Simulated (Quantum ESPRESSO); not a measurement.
# Simulated XPS, UPS and emission spectra of MnO2, part 23 of 28

What would valence photoemission of MnO2 look like, and what sets its shape?

Quantum ESPRESSO 7.5; DFT, PBE, plane waves, ultrasoft GBRV pseudopotentials, scalar-relativistic (the session's first sound run).

So far, absolute magnetization (μB): step 2 (the base run: self-consistent run) 6.19; step 6 (with a Hubbard U: self-consistent run) 6.87; step 10 (antiparallel moments: self-consistent run) 6.43; step 12 (with PBEsol: self-consistent run) 6.19; step 20 (another Hubbard U: self-consistent run) 8.26.

## 24. Other settings: self-consistent run: diagonalization = "cg"

This step: DFT, PBE, plane waves, ultrasoft GBRV pseudopotentials, scalar-relativistic; changed: diagonalization = "cg" (Quantum ESPRESSO 7.5).

Some settings are changed to see whether the read-outs move.

scf.in

```
&control
  calculation = 'scf'
  prefix = 'pes'
  outdir = './tmp'
  pseudo_dir = './pp'
  tprnfor = .true.
  tstress = .true.
/
&system
  ibrav = 0
  nat = 6
  ntyp = 2
  ecutwfc = 40.0
  ecutrho = 200.0
  occupations = 'smearing'
  nbnd = 45
  smearing = 'fd'
  degauss = 0.00147
  nspin = 2
  starting_magnetization(1) = 0.267
/
&electrons
  conv_thr = 3.6e-08
  mixing_beta = 0.3
  electron_maxstep = 120
  diagonalization = 'cg'
/
ATOMIC_SPECIES
Mn 54.9380 mn_pbe_v1.5.uspp.F.UPF
O 15.9990 o_pbe_v1.2.uspp.F.UPF
CELL_PARAMETERS angstrom
 4.398300000 0.000000000 0.000000000
 0.000000000 4.398300000 0.000000000
 0.000000000 0.000000000 2.873000000
ATOMIC_POSITIONS crystal
Mn 0.500000000 0.500000000 0.500000000
Mn 0.000000000 0.000000000 0.000000000
O 0.805150000 0.194850000 0.500000000
O 0.694850000 0.694850000 0.000000000
O 0.194850000 0.805150000 0.500000000
O 0.305150000 0.305150000 0.000000000
K_POINTS automatic
6 6 8 0 0 0
```

Command:

```sh
$ OMP_NUM_THREADS=1 mpirun -n 4 pw.x -nk 4 -in scf.in > scf.out
```

The program printed:

```text
[banner, memory and clock lines left out]
Program PWSCF v.7.5 starts

          URL

     Message from routine setup:
     using ibrav=0 with symmetry is DISCOURAGED, use correct ibrav instead

     G-vector sticks info

     bravais-lattice index     =            0
     lattice parameter (alat)  =       8.3116  a.u.
     unit-cell volume          =     375.0610 (a.u.)^3
     number of atoms/cell      =            6
     number of atomic types    =            2
     number of electrons       =        54.00
     number of Kohn-Sham states=           45
     kinetic-energy cutoff     =      40.0000  Ry
     charge density cutoff     =     200.0000  Ry
     scf convergence threshold =      3.6E-08
     mixing beta               =       0.3000
     number of iterations used =            8  plain     mixing
     Exchange-correlation= SLA  PW   PBE  PBE
                           (   1   4   3   4   0   0   0)

     celldm(1)=   8.311582  celldm(2)=   0.000000  celldm(3)=   0.000000
     celldm(4)=   0.000000  celldm(5)=   0.000000  celldm(6)=   0.000000

     crystal axes: (cart. coord. in units of alat)
               a(1) = (   1.000000   0.000000   0.000000 )
               a(2) = (   0.000000   1.000000   0.000000 )
               a(3) = (   0.000000   0.000000   0.653207 )

     reciprocal axes: (cart. coord. in units 2 pi/alat)
               b(1) = (  1.000000  0.000000  0.000000 )
               b(2) = (  0.000000  1.000000  0.000000 )
               b(3) = (  0.000000  0.000000  1.530908 )

     PseudoPot. # 1 for Mn read from file:
     ./pp/mn_pbe_v1.5.uspp.F.UPF
     Pseudo is Ultrasoft + core correction, Zval = 15.0
     Generated by new atomic code, or converted to UPF format
     Using radial grid of  859 points,  6 beta functions with:
                l(1) =   0
                l(2) =   0
                l(3) =   1
                l(4) =   1
                l(5) =   2
                l(6) =   2
     Q(r) pseudized with  8 coefficients,  rinner =    0.950   0.950   0.950
                                                       0.950   0.950

     PseudoPot. # 2 for O  read from file:
     ./pp/o_pbe_v1.2.uspp.F.UPF
     Pseudo is Ultrasoft + core correction, Zval =  6.0
     Generated by new atomic code, or converted to UPF format
     Using radial grid of  737 points,  5 beta functions with:
                l(1) =   0
                l(2) =   0
                l(3) =   1
                l(4) =   1
                l(5) =   2
     Q(r) pseudized with  8 coefficients,  rinner =    0.900   0.900   0.900
                                                       0.900   0.900

     atomic species   valence    mass     pseudopotential
     Mn               15.00    54.93800     Mn( 1.00)
     O                 6.00    15.99900     O ( 1.00)

     Starting magnetic structure
     atomic species   magnetization
     Mn              0.267
     O               0.000

     16 Sym. Ops., with inversion, found ( 8 have fractional translation)

   Cartesian axes

     site n.     atom                  positions (alat units)
         1        Mn     tau(   1) = (   0.5000000   0.5000000   0.3266035  )
         2        Mn     tau(   2) = (   0.0000000   0.0000000   0.0000000  )
         3        O      tau(   3) = (   0.8051500   0.1948500   0.3266035  )
         4        O      tau(   4) = (   0.6948500   0.6948500   0.0000000  )
         5        O      tau(   5) = (   0.1948500   0.8051500   0.3266035  )
         6        O      tau(   6) = (   0.3051500   0.3051500   0.0000000  )

     number of k points=    50  Fermi-Dirac smearing, width (Ry)=  0.0015
                       cart. coord. in units 2pi/alat
        k(    1) = (   0.0000000   0.0000000   0.0000000), wk =   0.0034722
        k(    2) = (   0.0000000   0.0000000   0.1913636), wk =   0.0069444
        k(    3) = (   0.0000000   0.0000000   0.3827271), wk =   0.0069444
        k(    4) = (   0.0000000   0.0000000   0.5740907), wk =   0.0069444
        k(    5) = (   0.0000000   0.0000000  -0.7654542), wk =   0.0034722
        k(    6) = (   0.0000000   0.1666667   0.0000000), wk =   0.0138889
        k(    7) = (   0.0000000   0.1666667   0.1913636), wk =   0.0277778
        k(    8) = (   0.0000000   0.1666667   0.3827271), wk =   0.0277778
        k(    9) = (   0.0000000   0.1666667   0.5740907), wk =   0.0277778
        k(   10) = (   0.0000000   0.1666667  -0.7654542), wk =   0.0138889
        k(   11) = (   0.0000000   0.3333333   0.0000000), wk =   0.0138889
        k(   12) = (   0.0000000   0.3333333   0.1913636), wk =   0.0277778
        k(   13) = (   0.0000000   0.3333333   0.3827271), wk =   0.0277778
        k(   14) = (   0.0000000   0.3333333   0.5740907), wk =   0.0277778
        k(   15) = (   0.0000000   0.3333333  -0.7654542), wk =   0.0138889
        k(   16) = (   0.0000000  -0.5000000   0.0000000), wk =   0.0069444
[...]
k(   43) = (   0.3333333  -0.5000000   0.3827271), wk =   0.0277778
        k(   44) = (   0.3333333  -0.5000000   0.5740907), wk =   0.0277778
        k(   45) = (   0.3333333  -0.5000000  -0.7654542), wk =   0.0138889
        k(   46) = (  -0.5000000  -0.5000000   0.0000000), wk =   0.0034722
        k(   47) = (  -0.5000000  -0.5000000   0.1913636), wk =   0.0069444
        k(   48) = (  -0.5000000  -0.5000000   0.3827271), wk =   0.0069444
        k(   49) = (  -0.5000000  -0.5000000   0.5740907), wk =   0.0069444
        k(   50) = (  -0.5000000  -0.5000000  -0.7654542), wk =   0.0034722

     Dense  grid:    17973 G-vectors     FFT dimensions: (  40,  40,  30)

     Smooth grid:    12801 G-vectors     FFT dimensions: (  36,  36,  24)

     Check: negative core charge=   -0.000050
     Generating pointlists ...
     new r_m :   0.1763 (alat units)  1.4651 (a.u.) for type    1
     new r_m :   0.1763 (alat units)  1.4651 (a.u.) for type    2

     Initial potential from superposition of free atoms

     starting charge      52.9998, renormalised to      54.0000
     Starting wfcs are   42 randomized atomic wfcs +    3 random wfcs

     per-process dynamical memory:    53.5 Mb

     Self-consistent Calculation

     iteration #  1     ecut=    40.00 Ry     beta= 0.30
     CG style diagonalization
     ethr =  1.00E-02,  avg # of iterations =  3.1

     total energy              =    -550.44084197 Ry
     estimated scf accuracy    <       4.99763461 Ry

     total magnetization       =     6.00 Bohr mag/cell
     absolute magnetization    =     6.19 Bohr mag/cell

     iteration #  2     ecut=    40.00 Ry     beta= 0.30
     CG style diagonalization
     ethr =  9.25E-03,  avg # of iterations =  3.1

     total energy              =    -550.85336053 Ry
     estimated scf accuracy    <       4.65505013 Ry

     total magnetization       =     4.09 Bohr mag/cell
     absolute magnetization    =     4.70 Bohr mag/cell

     iteration #  3     ecut=    40.00 Ry     beta= 0.30
     CG style diagonalization
     ethr =  8.62E-03,  avg # of iterations =  3.0

     total energy              =    -551.66787129 Ry
     estimated scf accuracy    <       0.67962329 Ry

     total magnetization       =     6.00 Bohr mag/cell
     absolute magnetization    =     6.35 Bohr mag/cell

     iteration #  4     ecut=    40.00 Ry     beta= 0.30
     CG style diagonalization
     ethr =  1.26E-03,  avg # of iterations =  3.0

     total energy              =    -551.74854790 Ry
     estimated scf accuracy    <       0.02476601 Ry

     total magnetization       =     6.00 Bohr mag/cell
     absolute magnetization    =     6.33 Bohr mag/cell

     iteration #  5     ecut=    40.00 Ry     beta= 0.30
     CG style diagonalization
     c_bands:  1 eigenvalues not converged
     ethr =  4.59E-05,  avg # of iterations =  3.5

     negative rho (up, down):  0.000E+00 2.316E-04

     total energy              =    -551.75501172 Ry
     estimated scf accuracy    <       0.00521624 Ry

     total magnetization       =     6.00 Bohr mag/cell
     absolute magnetization    =     6.29 Bohr mag/cell

     iteration #  6     ecut=    40.00 Ry     beta= 0.30
     CG style diagonalization
     ethr =  9.66E-06,  avg # of iterations =  3.6

     negative rho (up, down):  0.000E+00 1.663E-04

     total energy              =    -551.75549561 Ry
     estimated scf accuracy    <       0.00879834 Ry

     total magnetization       =     6.00 Bohr mag/cell
     absolute magnetization    =     6.25 Bohr mag/cell

     iteration #  7     ecut=    40.00 Ry     beta= 0.30
     CG style diagonalization
     c_bands:  1 eigenvalues not converged
     ethr =  9.66E-06,  avg # of iterations =  3.0

     negative rho (up, down):  0.000E+00 4.760E-06

     total energy              =    -551.75586506 Ry
     estimated scf accuracy    <       0.00125080 Ry

     total magnetization       =     6.00 Bohr mag/cell
     absolute magnetization    =     6.23 Bohr mag/cell

     iteration #  8     ecut=    40.00 Ry     beta= 0.30
     CG style diagonalization
     c_bands:  1 eigenvalues not converged
     ethr =  2.32E-06,  avg # of iterations =  3.1

     total energy              =    -551.75607211 Ry
     estimated scf accuracy    <       0.00004195 Ry

     total magnetization       =     6.00 Bohr mag/cell
     absolute magnetization    =     6.21 Bohr mag/cell

     iteration #  9     ecut=    40.00 Ry     beta= 0.30
     CG style diagonalization
     ethr =  7.77E-08,  avg # of iterations =  3.5

     total energy              =    -551.75610986 Ry
     estimated scf accuracy    <       0.00000640 Ry

     total magnetization       =     6.00 Bohr mag/cell
     absolute magnetization    =     6.20 Bohr mag/cell

     iteration # 10     ecut=    40.00 Ry     beta= 0.30
     CG style diagonalization
     ethr =  1.18E-08,  avg # of iterations =  3.6

     total energy              =    -551.75611651 Ry
     estimated scf accuracy    <       0.00000862 Ry

     total magnetization       =     6.00 Bohr mag/cell
     absolute magnetization    =     6.20 Bohr mag/cell

     iteration # 11     ecut=    40.00 Ry     beta= 0.30
     CG style diagonalization
     ethr =  1.18E-08,  avg # of iterations =  3.2

     total energy              =    -551.75612006 Ry
     estimated scf accuracy    <       0.00000105 Ry

     total magnetization       =     6.00 Bohr mag/cell
     absolute magnetization    =     6.19 Bohr mag/cell

     iteration # 12     ecut=    40.00 Ry     beta= 0.30
     CG style diagonalization
     ethr =  1.95E-09,  avg # of iterations =  3.2

     total energy              =    -551.75612076 Ry
     estimated scf accuracy    <       0.00000023 Ry

     total magnetization       =     6.00 Bohr mag/cell
     absolute magnetization    =     6.19 Bohr mag/cell

     iteration # 13     ecut=    40.00 Ry     beta= 0.30
     CG style diagonalization
     ethr =  4.28E-10,  avg # of iterations =  3.4

     total energy              =    -551.75612116 Ry
     estimated scf accuracy    <       0.00000011 Ry

     total magnetization       =     6.00 Bohr mag/cell
     absolute magnetization    =     6.19 Bohr mag/cell

     iteration # 14     ecut=    40.00 Ry     beta= 0.30
     CG style diagonalization
     ethr =  2.08E-10,  avg # of iterations =  3.0

     Magnetic moment per site  (integrated on atomic sphere of radius R)
     atom   1 (R=0.176)  charge= 11.6470  magn=  2.3998
     atom   2 (R=0.176)  charge= 11.6470  magn=  2.3998
     atom   3 (R=0.176)  charge=  5.2220  magn=  0.0941
     atom   4 (R=0.176)  charge=  5.2220  magn=  0.0941
     atom   5 (R=0.176)  charge=  5.2220  magn=  0.0941
     atom   6 (R=0.176)  charge=  5.2220  magn=  0.0941

     End of self-consistent calculation

     Number of k-points >= 100: set verbosity='high' to print the bands.

     the Fermi energy is    10.8853 ev

!    total energy              =    -551.75612148 Ry
     estimated scf accuracy    <          1.9E-09 Ry
     smearing contrib. (-TS)   =      -0.00002227 Ry
     internal energy E=F+TS    =    -551.75609920 Ry

     The total energy is F=E-TS. E is the sum of the following terms:
     one-electron contribution =    -262.70294668 Ry
     hartree contribution      =     159.03243931 Ry
     xc contribution           =     -82.21255932 Ry
     ewald contribution        =    -365.87303251 Ry

     total magnetization       =     6.00 Bohr mag/cell
     absolute magnetization    =     6.19 Bohr mag/cell

     convergence has been achieved in  14 iterations

     Forces acting on atoms (cartesian axes, Ry/au):

     atom    1 type  1   force =     0.00000000    0.00000000   -0.00000000
     atom    2 type  1   force =     0.00000000    0.00000000    0.00000000
     atom    3 type  2   force =    -0.00097992    0.00097992   -0.00000000
     atom    4 type  2   force =     0.00097992    0.00097992    0.00000000
     atom    5 type  2   force =     0.00097992   -0.00097992   -0.00000000
     atom    6 type  2   force =    -0.00097992   -0.00097992    0.00000000

     Total force =     0.002772     Total SCF correction =     0.000016

     Computing stress (Cartesian axis) and pressure

          total   stress  (Ry/bohr**3)                   (kbar)     P=       65.33
   0.00047841   0.00000000   0.00000000           70.38        0.00        0.00
   0.00000000   0.00047841   0.00000000            0.00       70.38        0.00
   0.00000000   0.00000000   0.00037558            0.00        0.00       55.25

     XML data file, charge density, pseudopotentials, collected wavefunctions

                                        0.00s GPU  (   37406 calls)
```

Wall time 58 s (4 MPI ranks of Arm Neoverse V2, shared host); 3.8 min of CPU time.

This step gave:

```
free energy            : -7507.0245 eV
Fermi energy           : 10.89 eV
pressure               : 6.533 GPa
absolute magnetization : 6.19 μB
magnetization          : 6 μB
site moments           : 2.400, 2.400, 0.0941, 0.0941, 0.0941, 0.0941 μB
```

Against step 2 (now other solver), the absolute magnetization stays at 6.19 μB and the free energy stays within 0.05 meV an atom.

(Part 23 of 28 ends here.)

[Logs are printed without paths, hosts, clocks, repeated set-up lines and the standing remarks that a program may print on its own settings, such as how far it seeks lower states.]

[Hosts, paths, dates, database ids (printed as entryN), source tags and the programs' standing remarks are cut or masked in the printed files.]

[Maps of the electrostatic potential energy from the unnamed code leave out the sawtooth potential of an applied field or a dipole correction, so their vacuum need not be flat; work functions include it.]

[Peak lists hold at most the 14 tallest peaks of each spectrum; further lines can be left out.]
